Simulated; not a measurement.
**What other settings do to the phonons of C monolayer**

Aim: a phonon run on C monolayer at the usual settings, then tests of other inputs against it.

Calculated with an electronic-structure code; DFT PBEsol, scalar-relativistic, plane waves, PAW.

**1. The starting structure**

The cell holds 2 atoms: 2 C. Cell: a = 2.459 Å, b = 2.459 Å, c = 23.800 Å, α = 90.0°, β = 90.0°, γ = 120.0°. Vacuum lies along c.

**2. Linear response at the zone centre**

The cell comes from relaxations at this level that are not shown. The zone centre comes first: it holds the modes that light can see, as far as symmetry allows. No field response is asked, since the mesh shows no gap.

input.yaml

```yaml
crystal:
  lattice:
    - [2.4588317752, 0.0, 0.0]
    - [-1.2294158876, 2.129410781, 0.0]
    - [0.0, 0.0, 23.8]
  atoms:
    - { symbol: C, position: [0.3333333333, 0.6666666667, 0.4201680672] }
    - { symbol: C, position: [0.6666666667, 0.3333333333, 0.4201680672] }
  periodic: [true, true, false]
kpoints:
  mp_grid: { grid: [21, 21, 1] }
hamiltonian:
  xc: pbesol
scf:
  occupations: { method: methfessel_paxton, width: 0.15 }
output:
  eigenvalues: true
phonons:
  method: dfpt
```

On the command line:

```bash
$ dft run input.yaml --threads 8 --pin off --max-ram 14336MiB --backend cpu --events-out ev --progress --plain --runs-dir out
```

Numbers of over 12 decimals in the logs are rounded to 6 here.

Log:

```text
Warning: crystal.symmetry: narrowed to the stabiliser of the run's FFT grids — unitary ops 24 → 12. A phonons.method: dfpt run fills in the rows of the dynamical matrix that it does not solve by its symmetry operations, which is exact only for operations that map its FFT grids onto themselves: filled in by any other, the frequencies could depend on the order in which like atoms are typed, or, by more than the grids' own error, on where the crystal sits among the grids' points. Excluded: 12 operations. The run can therefore solve more perturbations, solve them on more k-points, or both, and cost more. [rest of the remark cut]
Engine: dft, aarch64-unknown-linux-gnu
Pseudopotentials: kind: paw
Pseudopotential: C, paw, valence charge 4, recommended cutoff 420 eV (normal), C.paw
Functional definition: PBEsol
  exchange = pbesol_x
  correlation = pbesol_c
Crystal: 2 atoms, lattice volume = 124.614 Å³
Basis set: ecut = 420 eV, 2353 PW (Γ), exchange–correlation on 36×36×320 points (8 copies of the dense FFT grid, shifted against one another)
Bands: 8, of which v1, the nominal top of the filled ones, is band 4 counted from 1 (3 counted from 0)
Symmetry: 24 space group operations
k-points: 121 of 441 (irreducible under 2 space group operations, time reversal used)
Non-local potential: C, projectors of the file, l = 0: 2, l = 1: 2, l = 2: 1
PAW form: soft (Blöchl's): semilocal exchange-correlation on the pseudo side does not see the compensation charge
PAW frozen core: C, regenerated for the run's functional, and the local potential with it (the file was generated under x = pbe(κ = 0.804, μ = 0.219515), c = pbe(β = 0.066725))
PAW one-centre angular grid: C, 110 points (default); XC on 64 Gauss nodes
Initial density: superposition of atomic densities (neutral atoms: chi_scale 0, normalization atom), corrected by the library's trained network
Initial wavefunctions: pseudopotential atomic-orbital guess
Functional: x = pbesol(κ = 0.804, μ = 0.123457), c = pbesol(β = 0.046)
SCF iter   1: F=—  HF=-493.372146 eV  |F-HF|=—  |Δ(HF+E_count)|=         —  Δρ=1.62e-3  dr2=1.69e-3  ethr=1.77e-3  ⟨swp⟩=8.0  Hψ=9190  notcnv=0
preconditioner: auto → LDOS  [metal: Δε(μ)=0.000 eV  Ē_g=16.271 eV  σ=0.150 eV  W_gap=0.00  n_scr=12 (ndim 8)  ℏωp=9.4 eV  f_vac=0.813  D(μ)=0.10/eV (n_scr^D=2)  β→1.0]
SCF iter   2: F=—  HF=-493.373578 eV  |F-HF|=—  |Δ(HF+E_count)|=   1.43e-3  S|Δr|=    0.00e0  Δρ=1.74e-4  dr2=2.74e-5  ethr=2.12e-5  ⟨swp⟩=2.9  Hψ=3139  notcnv=0
SCF iter   3: F=—  HF=-493.373573 eV  |F-HF|=—  |Δ(HF+E_count)|=   4.92e-6  S|Δr|=    0.00e0  Δρ=2.02e-5  dr2=2.04e-7  ethr=3.42e-7  ⟨swp⟩=2.9  Hψ=1683  notcnv=0
SCF iter   4: F=—  HF=-493.373573 eV  |F-HF|=—  |Δ(HF+E_count)|=   1.86e-7  S|Δr|=    0.00e0  Δρ=4.61e-6  dr2=3.18e-8  ethr=2.55e-9  ⟨swp⟩=3.2  Hψ=1838  notcnv=0
SCF iter   5: F=—  HF=-493.373573 eV  |F-HF|=—  |Δ(HF+E_count)|=   3.50e-9  S|Δr|=    0.00e0  Δρ=4.22e-7  dr2=1.79e-10  ethr=3.97e-10  ⟨swp⟩=2.8  Hψ=1622  notcnv=0
SCF iter   6: F=-493.373573 eV  HF=-493.373573 eV  |F-HF|=1.82e-11  |Δ(HF+E_count)|=   1.02e-8  S|Δr|=    0.00e0  Δρ=7.09e-8  dr2=2.52e-12  ethr=1.00e-12  ⟨swp⟩=16.2  Hψ=9153  notcnv=0
SCF 1 converged in 6 iterations: F = -493.373573 eV  dr2 = 2.52e-12
  greatest PAW one-centre occupation: 0.672 electrons in one spin orbital (limit 2), on the C atom at site 1 (counted from 0), in its partial waves of l = 0
DFPT response loops at Γ: preconditioner auto → none (partly filled bands, converged f_vac=0.822); β = 0.50; Broyden in place of MSR1
SCF converged after 6 iterations
Stability not checked: this state was not tested for a lower state beside it, because cold or Methfessel-Paxton smearing, or corrected tetrahedra, fill the levels in a way that the test cannot read (fill_not_monotonic; see scf.lower_state_search)
Free energy (F): -493.373573 eV
Harris-Foulkes:  -493.373573 eV  (|F-HF|=1.82e-11)
Internal energy: -493.373189 eV  (E = F + TS)
E sigma→0 (E₀):  -493.373477 eV
Entropy (-TS):   -0.000384 eV (-0.192 meV/atom)
Fermi energy:    -4.307587 eV
Step filling:    the computed levels leave a gap of 0.0000 eV = 0.0 smearing widths at the electron count; against every level under it full and every level over it empty, smearing changes F+E_penalty+E_count by -0.384 meV and its σ→0 estimate by -0.288 meV
--- Per-component energies (eV) ---
  E_band       = -107.749668
  E_kinetic    = 181.647794
  E_local      = -6177.086783  (includes V_loc(G=0)·N_el)
  E_nonlocal   = 54.834692
  E_hartree    = 2982.492733
  E_xc         = -95.138914
  E_vxc        = -118.221452  (∫ρ·V_xc dr)
  E_paw        = -190.966508  (= ΣΔE_a)
  E_vpaw       = -13.909361  (= ΣTr[D̂ρ^β])
  E_aug_tail   = 0.000016  (compensation charges beyond the density's cutoff)
  E_ewald      = 2750.801580
  E_core_change = 0.042201  (= ΣΔE_core)
  E_smearing   = -0.000384  (= −TS)
  E_closure    = -0.000000  (closes the sum)
  Σ components = -493.373573   (vs F -493.373573, Δ=0.00e0)
--- Band table (eV; the first three rows and the last of 121) ---
  k-point 0: bands = ["-23.8605", "-12.0164", "-7.3121", "-7.3121", "-0.9288 (-0.9291°)", "-0.1556 (-0.1752°)", "0.4862", "0.7627"]
  k-point 1: bands = ["-23.8066", "-11.9517", "-7.5329", "-7.4301", "-0.8559 (-0.8562°)", "-0.0813 (-0.1009°)", "0.5609", "0.8372"]
  k-point 2: bands = ["-23.6453", "-11.7580", "-8.1530", "-7.7532", "-0.6369 (-0.6372°)", "0.1414 (0.1222°)", "0.7852", "1.0607"]
  k-point 120: bands = ["-19.9337", "-14.4527", "-12.9842", "-7.4897", "-0.9896", "4.5082 (4.5080°)", "5.2517", "6.0898"]
  ° read free of the cell's end (the report's vacuum.weakly_bound_levels)
--- Phonons (Γ-DFPT): 2 representative perturbations + reference, on 121 of 441 k-points (Σ response iterations 10) ---
  ASR residual: 9.610e-5 → 0.000e0 eV/Å²; symmetrization residual: 1.653e-6 eV/Å²
  The last average, over the group as it would stand without the narrowing to the FFT grids, took up to 6.617e-24 eV/Å² of the zone centre's force constants
  ASR residual per site (eV/Å²): 9.61e-5 9.61e-5
  Γ frequencies (cm⁻¹): 0.00 0.00 0.00 877.13 1526.76 1526.76
  non-analytic LO–TO correction: not included (Born effective charges unavailable; polar crystals: no LO–TO splitting at Γ)
```

It took 6.3 s on 8 threads of Arm Neoverse V1, shared host; peak memory 0.67 GiB; 38 s of CPU time.

Numbers from this step:

| Item | Value |
| --- | --- |
| gap on the k-mesh | 0 eV |
| sum-rule residual before enforcement | 9.61e-5 eV/Å² |
| point group | 6/mmm |
| area per atom | 2.618 Å² |
| highest optical mode at the zone centre (no LO-TO term) | 1527 cm⁻¹ |
| lowest optical zone-centre mode | 877.1 cm⁻¹ |

Patterns of degenerate modes are one choice out of their space. Modes at Γ:

```tsv
mode	frequency (cm⁻¹)	symmetry
1	0.0	acoustic
2	0.0	acoustic
3	0.0	acoustic
4	877.1	B1g
5	1526.8	E2g
6	1526.8	E2g
```

Displacements in mode 4 (877.1 cm⁻¹), the largest set to 1:
```
C1   0.00  0.00  1.00
C2   0.00  0.00 -1.00
```

Displacements in mode 5 (1526.8 cm⁻¹), the largest set to 1:
```
C1   0.00 -1.00  0.00
C2   0.00  1.00  0.00
```

Before it was imposed, the acoustic sum rule was missed by 9.6e-5 eV/Å². Small misses are needed for a sound result but don't prove that mesh and cutoff are converged. The lowest optical mode is real, 877 cm⁻¹.

**3. Response at finite wavevector**

Stability and thermal properties need the whole zone. Linear response on a 7×7×1 q mesh gives force constants as far as a supercell of that size would.

input.yaml: that of step 2 with these lines changed.

```diff
@@ -19 +19,10 @@
   method: dfpt
+  qmesh: [7, 7, 1]
+  temperatures: { t_max: 1000, t_step: 50 }
+  qpath:
+    path:
+      - [0.0, 0.0, 0.0]
+      - [0.5, 0.0, 0.0]
+      - [0.33333333, 0.33333333, 0.0]
+      - [0.0, 0.0, 0.0]
+    npoints: 10
```

Log:

```text
[...]
Crystal: 2 atoms, lattice volume = 124.614 Å³
Basis set: ecut = 420 eV, 2353 PW (Γ), exchange–correlation on 36×36×320 points (8 copies of the dense FFT grid, shifted against one another)
Bands: 8, of which v1, the nominal top of the filled ones, is band 4 counted from 1 (3 counted from 0)
Symmetry: 24 space group operations
k-points: 48 of 441 (irreducible under 12 space group operations)
[...]
SCF iter   1: F=—  HF=-493.372125 eV  |F-HF|=—  |Δ(HF+E_count)|=         —  Δρ=1.62e-3  dr2=1.70e-3  ethr=1.77e-3  ⟨swp⟩=7.8  Hψ=3614  notcnv=0
[...]
SCF iter   6: F=-493.373573 eV  HF=-493.373573 eV  |F-HF|=1.92e-11  |Δ(HF+E_count)|=   8.91e-9  S|Δr|=    0.00e0  Δρ=6.28e-8  dr2=1.89e-12  ethr=1.00e-12  ⟨swp⟩=15.8  Hψ=3579  notcnv=0
SCF 1 converged in 6 iterations: F = -493.373573 eV  dr2 = 1.89e-12
[...]
NSCF: frozen V_eff on 48 k-points
[...]
DFPT response loops at q = (0, 0, 0) (fractional): preconditioner auto → none (partly filled bands, converged f_vac=0.822); β = 0.50; Broyden in place of MSR1
[...]
SCF converged after 6 iterations
[...]
Free energy (F): -493.373573 eV
[...]
Internal energy: -493.373189 eV  (E = F + TS)
E sigma→0 (E₀):  -493.373477 eV
Entropy (-TS):   -0.000384 eV (-0.192 meV/atom)
Fermi energy:    -4.307586 eV
[...]
--- Band table (eV; the first three rows and the last of 48) ---
[...]
° read free of the cell's end (the report's vacuum.weakly_bound_levels)
--- Phonons (Γ-DFPT): 2 representative perturbations + reference (Σ response iterations 8) ---
  ASR residual: 8.872e-5 → 0.000e0 eV/Å²; symmetrization residual: 2.518e-13 eV/Å²
[...]
ASR residual per site (eV/Å²): 8.87e-5 8.87e-5
  Γ frequencies (cm⁻¹): 0.00 0.00 0.00 877.13 1526.75 1526.75
--- Phonons (arbitrary-q DFPT): 8 irreducible q on the 7×7×1 mesh ---
  q = [0.0000, 0.0000, 0.0000] (star 1, of the zone-centre solve; hermiticity 4.86e-15, symmetrization 4.42e-15, taken by the last average 2.76e-16): -0.00 0.00 0.00 877.13 1526.75 1526.75
  q = [0.0000, 0.1429, 0.0000] (star 6, 6 solved perturbations on 231 of 441 k-point pairs; hermiticity 3.15e-8, symmetrization 4.57e-9, taken by the last average 9.56e-9): 52.08 292.22 473.78 860.93 1540.83 1619.02
[...]
q = [0.1429, 0.1429, 0.0000] (star 6, 2 solved perturbations in 672 linear systems a pass and spin channel, the states on 441 of 441 k-point pairs; hermiticity 5.22e-8, symmetrization 1.33e-11, taken by the last average 8.02e-9): 149.67 518.62 749.06 823.45 1478.05 1596.43
[...]
sum rule: each row above includes the acoustic sum rule's correction from the zone centre's row sums; it moved no ω² by more than (1.42 cm⁻¹)²
  mesh force constants: q→R imaginary residual 0.00e0; ASR residual 8.872e-5 → 0.000e0 eV/Å²; symmetrization residual 4.974e-14 eV/Å²
  interpolated dispersion: 31 rows × 6 modes
  density of states and harmonic sums: on the 35×35×1 q-mesh, interpolated from the force constants of a 7×7×1 supercell (no non-analytic term)
  largest difference from the sums on the solved wave vectors: F 1.48e-2 eV, S 1.99e-5 and C_V 5.07e-6 eV/K
  zero-point energy: 0.342897 eV/cell   skipped modes (ω ≤ 0): 3   left out of the sums: 4.08e-4 of the cell's modes: C_V's classical limit lies that fraction below 3 k_B per atom; for a crystal, a wire or a layer, F and S can be off by more, and a phonons.interpolated_qmesh denser along its periods is the remedy for the sampling
```

The job ended after 1.7 min (8 threads; peak memory 1.2 GiB; 13 min of CPU time).

This step gave:

```yaml
sum_rule_residual_before_enforcement: 8.87e-5 eV/Å²
lowest_frequency_on_the_path: 0 cm⁻¹
highest_frequency_on_the_path_or_at_a_solved_wavevector: 1625 cm⁻¹
mean_frequency: 922.6 cm⁻¹
lowest_mode_on_the_q_mesh_acoustic_modes_at_gamma_apart: 52.08 cm⁻¹
zero_point_energy_per_atom: 171.4 meV
heat_capacity_at_300_k: 8.685 J/(mol atoms K)
vibrational_entropy_at_300_k: 6.535 J/(mol atoms K)
```

Frequencies (cm⁻¹) solved at each irreducible wavevector; negative means imaginary. Frequencies by wavevector, by row:

```tsv
q in reciprocal lattice units	star	mode 1	mode 2	mode 3	mode 4	mode 5	mode 6
0 0 0	1	0	0	0	877.1	1527	1527
0 0.1429 0	6	52.1	292.2	473.8	860.9	1541	1619
0 0.2857 0	6	202.3	503.6	802.1	889.2	1469	1582
0 0.4286 0	6	409.5	606	678.9	1217	1420	1449
0.1429 0.1429 0	6	149.7	518.6	749.1	823.5	1478	1596
0.1429 0.2857 0	12	319	697.5	730.9	1048	1418	1496
0.1429 0.4286 0	6	471.1	614.8	751.6	1290	1327	1400
0.2857 0.2857 0	6	452.9	611.2	928.1	1157	1332	1353
```

Symmetry leaves 8 wavevectors to solve. The lowest mode among them, the acoustic zeros apart, lies at q = (0, 0.143, 0) and is real, 52.1 cm⁻¹.

**4. Test: looser force threshold**

The change under test: looser force threshold. Small displacements give small forces, which a loose threshold can swamp. Against the base run the input also has finite displacements, to which this key belongs, in place of linear response, in the unit cell and a cap on SCF iterations.

input.yaml, the sections that differ from step 3:

```yaml
scf:
  occupations: { method: methfessel_paxton, width: 0.15 }
  max_iter: 80
phonons:
  method: fd
  supercell: [1, 1, 1]
  dr2_threshold: 0.0001
  amplitude: 0.002
# crystal, kpoints, hamiltonian, output: as in step 3
```

Log:

```text
Warning: phonons.dr2_threshold = 1e-4 eV is looser than this run's default, which is 1e-7 eV or tighter. The error in the forces grows as the threshold's square root, so leave the key out unless less accurate forces are enough
[...]
Crystal: 2 atoms, lattice volume = 124.614 Å³
Basis set: ecut = 420 eV, 2353 PW (Γ), exchange–correlation on 36×36×320 points (8 copies of the dense FFT grid, shifted against one another)
Bands: 8, of which v1, the nominal top of the filled ones, is band 4 counted from 1 (3 counted from 0)
Symmetry: 24 space group operations
k-points: 48 of 441
[...]
SCF iter   1: F=—  HF=-493.372132 eV  |F-HF|=—  |Δ(HF+E_count)|=         —  Δρ=1.62e-3  dr2=1.70e-3  ethr=1.77e-3  ⟨swp⟩=7.8  Hψ=3614  notcnv=0
[...]
SCF iter   3: F=-493.373573 eV  HF=-493.373572 eV  |F-HF|=7.21e-7  |Δ(HF+E_count)|=   5.31e-6  S|Δr|=    0.00e0  Δρ=2.00e-5  dr2=1.70e-7  ethr=3.53e-7  ⟨swp⟩=15.9  Hψ=3639  notcnv=0
SCF 1 converged in 3 iterations: F = -493.373573 eV  dr2 = 1.70e-7
[...]
Symmetry: 2 space group operations
k-points: 121 of 441 (time reversal used)
[...]
iter 1 solved again at ethr=3.03e-7 eV; its pass at ethr=3.10e-3 eV (dr2=2.43e-5 eV) is discarded
[...]
SCF iter   2: F=-493.373485 eV  HF=-493.373497 eV  |F-HF|=1.21e-5  |Δ(HF+E_count)|=   2.28e-6  S|Δr|=    0.00e0  Δρ=7.40e-5  dr2=1.47e-5  ethr=3.03e-7  ⟨swp⟩=6.3  Hψ=5272  notcnv=0
SCF 2 converged in 2 iterations: F = -493.373485 eV  dr2 = 1.47e-5
[...]
SCF iter   2: F=-493.373477 eV  HF=-493.373499 eV  |F-HF|=2.20e-5  |Δ(HF+E_count)|=   9.47e-6  S|Δr|=    0.00e0  Δρ=7.08e-5  dr2=2.60e-5  ethr=1.95e-7  ⟨swp⟩=8.7  Hψ=4649  notcnv=0
SCF 3 converged in 2 iterations: F = -493.373477 eV  dr2 = 2.60e-5
WARN: the harmonic batch's force constants are those of the typed 0.002 Å and are not confirmed by those of another step (scf.occupations.method, Limitations): at a shorter step the SCFs' stop would leave too much of the work: a tighter phonons.dr2_threshold lets one be taken
SCF converged after 3 iterations
[...]
Free energy (F): -493.373573 eV
[...]
Internal energy: -493.373189 eV  (E = F + TS)
E sigma→0 (E₀):  -493.373477 eV
Entropy (-TS):   -0.000384 eV (-0.192 meV/atom)
Fermi energy:    -4.308000 eV
[...]
--- Band table (eV; the first three rows and the last of 48) ---
[...]
° read free of the cell's end (the report's vacuum.weakly_bound_levels)
--- Phonons: 2 displaced members + reference (amplitude 0.002 Å, Σ member SCF iterations 4) ---
  symmetry images taken by strict's conditions (phonons.symmetry_images: auto; settled by no image being taken that strict refuses)
  ASR residual: 1.332e0 → 0.000e0 eV/Å²; symmetrization residual: 2.842e-14 eV/Å²
  largest component of a force at the reference: 2.2e-16 eV/Å
  ASR residual per site (eV/Å²): 1.33e0 1.33e0
  Γ frequencies (cm⁻¹): 0.00 0.00 0.00 895.36 1536.50 1536.50
[...]
```

It took 3.4 s on 8 threads; peak memory 0.6 GiB; 19 s of CPU time.

The run finished. A setting was moved off its sound value on purpose, so it serves as a test and not as the result.

The fault put into the input: a force threshold too loose for the displacement.

(Part 1 of 2 ends here.)

[Logs are printed without paths, hosts, clocks, repeated set-up lines and the standing remarks that a program may print on its own settings, such as how far it seeks lower states.]

[Hosts, paths, dates, database ids (printed as entryN), source tags and the programs' standing remarks are cut or masked in the printed files.]
